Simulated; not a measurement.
# Interface layers in Pt/BeO/Re, part 7 of 7

The clean Pt/BeO/Re junction against two with a changed interface. The lower electrode is Pt fcc(111), the upper one Re hcp(0001); the barrier is BeO zinc blende(111) (whole bilayers). In the first transport cell, after relaxation, the nearest pair of electrode and barrier is Pt–O at 2.20 Å, along the normal, at the lower face and Re–Be at 2.92 Å, at a slant, at the upper one. Added layers are forced onto the same net, whatever their own spacing. All share a net of side 2.754 Å, which strains the lower electrode by -1.9 %, the upper one by -0.6 % and the barrier by +2.0 %, against typed lattice constants near PBE's. The first steps treat the bulk electrodes alone.

PBE DFT, plane waves, PAW files (the session's first sound run).

So far, transmission at the Fermi level (a spin, zone mean): step 5 (T(E) of the junction, inserted clean, atomic planes in the barrier 8) 6.3e-5; step 6 (conductance, inserted clean, atomic planes in the barrier 8) 1.1e-4; step 8 (T(E) of the junction, inserted 1 monolayer of W at the left face, gap between …) 4.2e-5; step 9 (conductance on a fine mesh, inserted 1 monolayer of W at the left face, gap …) 5.2e-5; step 12 (conductance, inserted 1 monolayer of Au at the left face, gap between the …) 2.9e-4.

## Step 14: A check of the settings

This step: PBE DFT, plane waves, PAW files; ballistic transmission by layer matching between semi-infinite leads; changed: scf.n_extra_bands = 16, scf.convergence.dr2_threshold = 1e-08.

System of this step: Pt/BeO/Re. The cell holds 27 atoms: 8 Pt, 4 O, 4 Be and 11 Re. Its edges and angles: a = 2.754 Å, b = 2.754 Å, c = 64.561 Å, α = 90.0°, β = 90.0°, γ = 120.0°. Regions: left electrode, 8 atoms (8 Pt); barrier, 8 atoms (4 O and 4 Be); right electrode, 11 atoms (11 Re). Vacuum lies along c.

This run repeats an earlier one, its twin (the spectrum run, 8 atomic planes between the electrodes, clean), with two settings changed (scf.n_extra_bands, scf.convergence.dr2_threshold; files written aside). It is meant to test whether the numerical route changes the result or only the time. Where the input is shown as a difference, that is against the step before, not the twin.

Contents of input.yaml:

```yaml
crystal:
  lattice:
    - [2.754, 0.0, 0.0]
    - [-1.377, 2.385033962, 0.0]
    - [0.0, 0.0, 64.5605500801]
  atoms:
    - { symbol: Pt, position: [0.66666667, 0.33333333, 0.1084253463] }
    - { symbol: Pt, position: [0.0, 0.0, 0.1447813762] }
    - { symbol: Pt, position: [0.33333333, 0.66666667, 0.181137406] }
    - { symbol: Pt, position: [0.66666667, 0.33333333, 0.2174934359] }
    - { symbol: Pt, position: [0.0, 0.0, 0.2538494658] }
    - { symbol: Pt, position: [0.33333333, 0.66666667, 0.2902054956] }
    - { symbol: Pt, position: [0.66666667, 0.33333333, 0.3265615255] }
    - { symbol: Pt, position: [0.0, 0.0, 0.362849791] }
    - { symbol: O, position: [0.0, 0.0, 0.3969555119] }
    - { symbol: Be, position: [0.33333333, 0.66666667, 0.4039462243] }
    - { symbol: O, position: [0.33333333, 0.66666667, 0.4303380194] }
    - { symbol: Be, position: [0.66666667, 0.33333333, 0.4382090979] }
    - { symbol: O, position: [0.66666667, 0.33333333, 0.4643965463] }
    - { symbol: Be, position: [0.0, 0.0, 0.4722572671] }
    - { symbol: O, position: [0.0, 0.0, 0.498531354] }
    - { symbol: Be, position: [0.33333333, 0.66666667, 0.506863213] }
    - { symbol: Re, position: [0.66666667, 0.33333333, 0.5447739593] }
    - { symbol: Re, position: [0.33333333, 0.66666667, 0.5776541649] }
    - { symbol: Re, position: [0.66666667, 0.33333333, 0.6125342192] }
    - { symbol: Re, position: [0.33333333, 0.66666667, 0.6474142735] }
    - { symbol: Re, position: [0.66666667, 0.33333333, 0.6822943279] }
    - { symbol: Re, position: [0.33333333, 0.66666667, 0.7171743822] }
    - { symbol: Re, position: [0.66666667, 0.33333333, 0.7520544365] }
    - { symbol: Re, position: [0.33333333, 0.66666667, 0.7869344908] }
    - { symbol: Re, position: [0.66666667, 0.33333333, 0.8218145451] }
    - { symbol: Re, position: [0.33333333, 0.66666667, 0.8566945994] }
    - { symbol: Re, position: [0.66666667, 0.33333333, 0.8915746537] }
kpoints:
  mp_grid: { grid: [12, 12, 1] }
scf:
  occupations: { method: fermi_dirac, width: 0.1 }
  max_iter: 150
  n_extra_bands: 16
  convergence: { dr2_threshold: 1.0e-08 }
hamiltonian:
  xc: pbe
output:
  transmission:
    kmesh: [18, 18]
    e_range: [-2.5, 2.5]
    de: 0.1
    leads: [[3, 4], [21, 23]]
  dos: { projected: true, e_range: [-6, 5], de: 0.05 }
  write_potential: true
  write_density: true
  volumetric_format: npy
```

The run is started by

```console
$ dft run input.yaml --threads 4 --pin off --max-ram 10240MiB --backend cpu --events-out ev --progress --plain --runs-dir out
```

Numbers of over 12 decimals in the logs are rounded to 6 here.

Output:

```text
[...]
Crystal: 27 atoms, lattice volume = 424.058 Å³
Basis set: ecut = 420 eV, 8285 PW (Γ)
Bands: 187, of which v1, the nominal top of the filled ones, is band 171 counted from 1 (170 counted from 0)
Symmetry: 6 space group operations
[...]
k-points: 19 of 144 (time reversal used)
[...]
SCF iter   1: F=—  HF=-222384.151125 eV  |F-HF|=—  |Δ(HF+E_count)|=         —  Δρ=4.35e-2  dr2=2.81e3  ethr=1.77e-3  ⟨swp⟩=7.0  Hψ=14173  notcnv=0
[...]
SCF iter  13: F=-222381.722779 eV  HF=-222381.722779 eV  |F-HF|=3.90e-9  |Δ(HF+E_count)|=   1.11e-9  Δρ=4.97e-7  dr2=4.29e-9  ethr=2.93e-12  ⟨swp⟩=5.5  Hψ=8676  notcnv=0
SCF 1 converged in 13 iterations: F = -222381.722779 eV  dr2 = 4.29e-9
[...]
transmission: 211 of 2109 steps passed
transmission: 422 of 2109 steps passed
[...]
transmission: 2109 of 2109 steps passed
[...]
SCF converged after 13 iterations
Free energy (F): -222381.722779 eV
[...]
Internal energy: -222380.997394 eV  (E = F + TS)
E sigma→0 (E₀):  -222381.360087 eV
Entropy (-TS):   -0.725385 eV (-26.866 meV/atom)
Fermi energy:    15.913868 eV
[...]
--- Band table (eV; the first three rows and the last of 19) ---
  k-point 0: bands = [... 167 lower, 14.8519, 14.8519, 15.0001, 15.0001, 15.0226, 15.0226, 15.1080, 15.1080, ... 12 higher]
  k-point 1: bands = [... 167 lower, 14.8659, 14.8917, 14.9136, 15.0266, 15.0730, 15.0790, 15.2298, 15.2770, ... 12 higher]
  k-point 2: bands = [... 167 lower, 15.0186, 15.0309, 15.1224, 15.1539, 15.1756, 15.3617, 15.3674, 15.3822, ... 12 higher]
  k-point 18: bands = [... 167 lower, 15.7526, 15.7798, 15.9340, 15.9752, 16.3474, 16.9659, 17.6475, 17.6982, ... 12 higher]
--- Transmission ---
  basis      : 55 plane waves across, 57 finite elements along
  points     : 37, standing for a mesh of 18 x 18
[...]
channels       : 1.388889e0 a spin
[...]
slowest decay  : 0.1099 /Å at (0.0000, 0.0000)
[...]
channels       : 1.314815e0 a spin
[...]
slowest decay  : 0.0245 /Å at (0.1111, 0.1111)
  junction   : crystal 0 to crystal 1, 15.91 to 43.62 Å
    transmission   : 6.299805e-5 a spin
[...]
```

Elapsed: 2.8 min, on 4 threads of Arm Neoverse V1, shared host; peak memory 2.9 GiB.

Numbers from this step:

```yaml
free_energy: -222381.7228 eV
fermi_energy: 15.91 eV
transmission_at_the_fermi_level_a_spin_zone_mean: 6.30e-5
channels_of_the_lower_lead: 1.389
channels_of_the_upper_lead: 1.315
potential_step_in_the_lower_lead: 7.8 meV
potential_step_in_the_upper_lead: 4.3 meV
```

One spin. Transmission, zone mean against energy, zero at the Fermi level:

| energy (eV) | transmission, zone mean |
| --- | --- |
| -2.50 | 0.00778 |
| -2.40 | 0.00716 |
| -2.20 | 0.00303 |
| -2.10 | 0.00242 |
| -2.00 | 5.7e-4 |
| -1.80 | 0.00127 |
| -1.70 | 0.00134 |
| -1.60 | 8.9e-4 |
| -1.40 | 4.3e-4 |
| -1.30 | 3.3e-4 |
| -1.20 | 0.00107 |
| -1.10 | 4.0e-4 |
| -1.00 | 3.7e-4 |
| -0.90 | 4.3e-4 |
| -0.70 | 4.3e-4 |
| -0.60 | 3.0e-4 |
| -0.50 | 1.7e-4 |
| -0.30 | 1.6e-4 |
| -0.20 | 1.8e-4 |
| -0.10 | 2.7e-4 |
| 0.00 | 6.3e-5 |
| 0.10 | 1.2e-4 |
| 0.20 | 1.8e-4 |
| 0.30 | 1.8e-4 |
| 0.50 | 6.6e-5 |
| 0.60 | 6.2e-5 |
| 0.70 | 4.4e-5 |
| 0.90 | 3.5e-5 |
| 1.00 | 4.1e-5 |
| 1.10 | 8.9e-5 |
| 1.30 | 3.3e-5 |
| 1.40 | 3.4e-5 |
| 1.60 | 8.2e-5 |
| 1.70 | 9.9e-5 |
| 1.80 | 7.4e-5 |
| 2.00 | 1.5e-4 |
| 2.10 | 2.8e-4 |
| 2.20 | 2.3e-4 |
| 2.40 | 4.6e-5 |
| 2.50 | 2.5e-5 |

One spin. The open channels, zone mean by energy, zero at the Fermi level:

| energy (eV) | lower lead | upper lead |
| --- | --- | --- |
| -2.50 | 1.57 | 0.880 |
| -2.30 | 1.68 | 1.57 |
| -2.00 | 1.79 | 1.48 |
| -1.80 | 1.77 | 1.25 |
| -1.50 | 1.63 | 1.31 |
| -1.30 | 1.56 | 1.47 |
| -1.10 | 1.67 | 1.51 |
| -0.80 | 1.5 | 1.60 |
| -0.60 | 1.61 | 1.59 |
| -0.40 | 1.74 | 1.46 |
| -0.10 | 1.59 | 1.35 |
| 0.00 | 1.39 | 1.31 |
| 0.10 | 1.19 | 1.33 |
| 0.40 | 0.75 | 1.38 |
| 0.60 | 0.583 | 1.30 |
| 0.80 | 0.602 | 1.24 |
| 1.10 | 0.731 | 1.17 |
| 1.30 | 0.713 | 1.06 |
| 1.50 | 0.731 | 1.13 |
| 1.80 | 0.713 | 1.11 |
| 2.00 | 0.759 | 1.13 |
| 2.30 | 0.833 | 1.17 |
| 2.50 | 0.796 | 1.45 |

Transmission over k1 and k2. At 0.0000 eV from the Fermi level.

Ten even steps from '0' (0.00 × 1e-4) to '9' (6.04 × 1e-4):
```
161000001613000003
210000000012000000
000000000000000000
000000110000000000
000000404000000000
000014600641000000
200010005000100023
110004050050400011
960000600000600006
111000405005040001
232000100050001000
000000014600641000
000000000040400000
000000000001100000
000000000000000000
200000021000000001
130000031610000016
912000021912000021
```
Columns: k1 (b1) from -0.5 to 0.444; rows upwards: k2 (b2) from -0.5 to 0.444.

Open channels of the lower lead over k1 and k2. At 0.0000 eV from the Fermi level.

Ten even steps from '_' (0.00) to '@' (3.00):
```
--**----**@@**----**----------------
----**@@**----**@@**------**----**--
**--@@**----------**@@--**----__----
******--**--------**--******--------
**@@------**------**------@@**--**--
****--------**----**--------****----
----**----------------------**------
----@@------------------------@@----
**************----__----************
------@@------------------------@@--
--------**----------------------**--
**----****--------**----**--------**
**--**--**@@------**------**------@@
**--------******--**--------**--****
**----__----**--@@**----------**@@--
----**----**------**@@**----**@@**--
------------------**----**@@**----**
**----********----**----********----
```
Columns: k1 (b1) from -0.5 to 0.444; rows upwards: k2 (b2) from -0.5 to 0.444.

Open channels of the upper lead over k1 and k2. At 0.0000 eV from the Fermi level.

Values, 12 rows by 16 columns, each cell a mean:
```
2.41 3.00 2.33 1.00 1.00 1.00 1.00 2.19 3.00 2.85 1.89 1.00 1.00 1.00 1.00 2.19
1.07 1.67 1.44 1.00 1.00 1.00 1.00 1.00 1.67 1.52 1.00 1.00 1.00 1.00 1.00 1.00
1.00 1.00 1.00 1.00 1.00 1.89 1.56 1.63 1.00 1.00 1.00 1.00 1.00 1.00 1.00 1.00
1.00 1.00 1.00 1.30 2.04 1.89 0.37 0.89 1.15 2.19 1.44 1.00 1.00 1.00 1.00 1.00
1.67 1.52 1.00 1.30 1.30 0.33 0.78 0.70 0.63 0.26 0.78 1.74 1.00 1.00 1.52 2.85
3.00 2.85 1.89 1.00 1.37 1.00 0.93 0.11 0.63 0.41 1.00 1.37 1.00 1.00 2.56 3.00
2.41 2.85 1.89 1.00 1.00 2.11 0.59 0.59 0.33 0.48 0.67 0.89 1.63 1.11 1.00 2.19
1.07 1.52 1.00 1.00 1.00 1.22 1.33 1.93 0.93 0.33 0.44 1.26 2.00 1.33 1.00 1.00
1.00 1.00 1.00 1.00 1.00 1.00 1.00 1.00 1.15 1.96 1.33 1.93 1.00 1.00 1.00 1.00
1.00 1.00 1.00 1.00 1.00 1.00 1.00 1.00 1.00 1.07 1.33 1.19 1.00 1.00 1.00 1.00
1.67 1.52 1.00 1.00 1.00 1.00 1.52 2.85 2.85 1.52 1.00 1.00 1.00 1.00 2.56 3.00
3.00 2.56 1.00 1.00 1.00 1.00 1.52 2.85 3.00 2.56 1.00 1.00 1.00 1.00 1.52 2.85
```
Columns: k1 (b1) from -0.5 to 0.444; rows upwards: k2 (b2) from -0.5 to 0.444.

Projected DOS an atom over height of the atomic layer and energy from the Fermi level. Layers: Pt Pt Pt Pt Pt Pt Pt Pt O Be O Be O Be O Be Re Re Re Re Re Re Re Re Re Re Re; projections on atoms miss part of the total, and the computed bands can run out at the top of the range; a column is the mean of 2 neighbouring layers, the last of those left over.

Values in states/eV, 22 rows by 14 columns, each cell a mean:
```
0.19 0.18 0.18 0.18 0.01 0.00 0.00 0.00 0.31 0.37 0.38 0.38 0.40 0.47
0.20 0.20 0.22 0.20 0.01 0.00 0.00 0.01 0.42 0.36 0.39 0.37 0.50 0.82
0.19 0.16 0.17 0.15 0.01 0.00 0.00 0.02 0.58 0.34 0.33 0.35 0.41 0.67
0.23 0.19 0.20 0.16 0.02 0.00 0.00 0.03 0.61 0.44 0.44 0.46 0.44 0.77
0.37 0.28 0.29 0.28 0.02 0.00 0.00 0.03 0.57 0.49 0.47 0.47 0.50 0.87
0.74 0.75 0.73 1.02 0.11 0.00 0.00 0.05 0.76 0.73 0.68 0.69 0.72 0.99
1.80 1.71 1.69 1.41 0.08 0.00 0.00 0.04 0.70 0.72 0.73 0.70 0.70 0.97
1.83 1.47 1.53 1.42 0.05 0.00 0.00 0.05 0.81 1.07 1.04 1.03 1.03 1.32
1.51 1.17 1.16 1.33 0.06 0.00 0.00 0.05 1.26 1.34 1.40 1.38 1.26 1.24
1.58 1.19 1.22 1.26 0.06 0.00 0.00 0.05 1.46 1.23 1.21 1.24 1.15 1.76
1.46 1.26 1.24 1.40 0.08 0.01 0.01 0.06 1.59 1.16 1.16 1.17 1.29 2.09
1.52 1.58 1.61 1.42 0.09 0.01 0.01 0.06 1.33 1.28 1.37 1.33 1.08 1.40
1.49 1.18 1.18 1.26 0.09 0.02 0.01 0.07 1.20 1.25 1.16 1.25 1.23 1.34
1.49 1.04 1.06 1.44 0.16 0.05 0.02 0.06 0.82 0.60 0.53 0.51 0.55 0.71
1.96 1.90 1.79 1.93 0.47 0.42 0.12 0.04 0.70 0.97 1.06 1.02 0.99 0.86
1.72 1.89 1.88 1.49 0.46 0.59 0.28 0.10 0.90 1.06 1.06 1.07 1.22 1.29
1.45 1.50 1.61 1.67 0.65 1.14 0.68 0.25 1.07 1.15 1.03 1.03 0.95 0.85
1.39 1.69 1.59 1.37 0.58 0.72 0.72 0.46 0.87 0.87 0.93 0.95 0.89 0.65
1.10 1.32 1.37 1.26 0.77 0.60 1.05 0.70 0.71 0.65 0.71 0.66 0.74 0.75
0.98 1.05 1.08 1.11 0.55 0.72 0.67 0.74 1.07 1.03 1.04 1.12 1.17 0.87
1.37 1.19 1.18 1.28 0.52 0.59 0.80 0.79 1.07 0.89 0.90 0.87 0.96 0.72
1.28 1.41 1.40 1.41 0.36 0.31 0.37 0.59 0.82 0.89 0.91 0.87 0.95 0.44
```
Columns: height of the atomic layer (Å) from 8.17 to 57.6 (not evenly spaced); rows upwards: energy from the Fermi level (eV) from -6 to 2.5.

The transmission at the Fermi level, both spins, is 1.3e-4 against 1.3e-4 in the twin: no change within 1 %.

## Step 15: Outcome

```json
{"conductance, clean": "1.4e11 S/m²", "conductance, 1 monolayer of W at the left face": "5.9e10 S/m²", "conductance, 1 monolayer of Au at the left face": "3.5e11 S/m²"}
```

What this shows: With 1 monolayer of W at the left face the conductance is 0.41 times that of the clean junction. With 1 monolayer of Au at the left face the conductance is 2.5 times that of the clean junction. For band edges and narrow resonances between the energies solved the program's estimate reaches 395 %, so such features can't be ruled out. The program's largest other error estimate on these conductances is 47 %, from the mesh across the current, in the run that gave 1.4e11 S/m². No spin-orbit coupling, phonons, disorder or image charges enter; the interfaces are ordered, one cell wide and lattice-matched by strain. Semilocal gaps are too small, which can bring a band edge of the barrier nearer to the Fermi level than it is.

[Logs are printed without paths, hosts, clocks, repeated set-up lines and the standing remarks that a program may print on its own settings, such as how far it seeks lower states.]

[Hosts, paths, dates, database ids (printed as entryN), source tags and the programs' standing remarks are cut or masked in the printed files.]
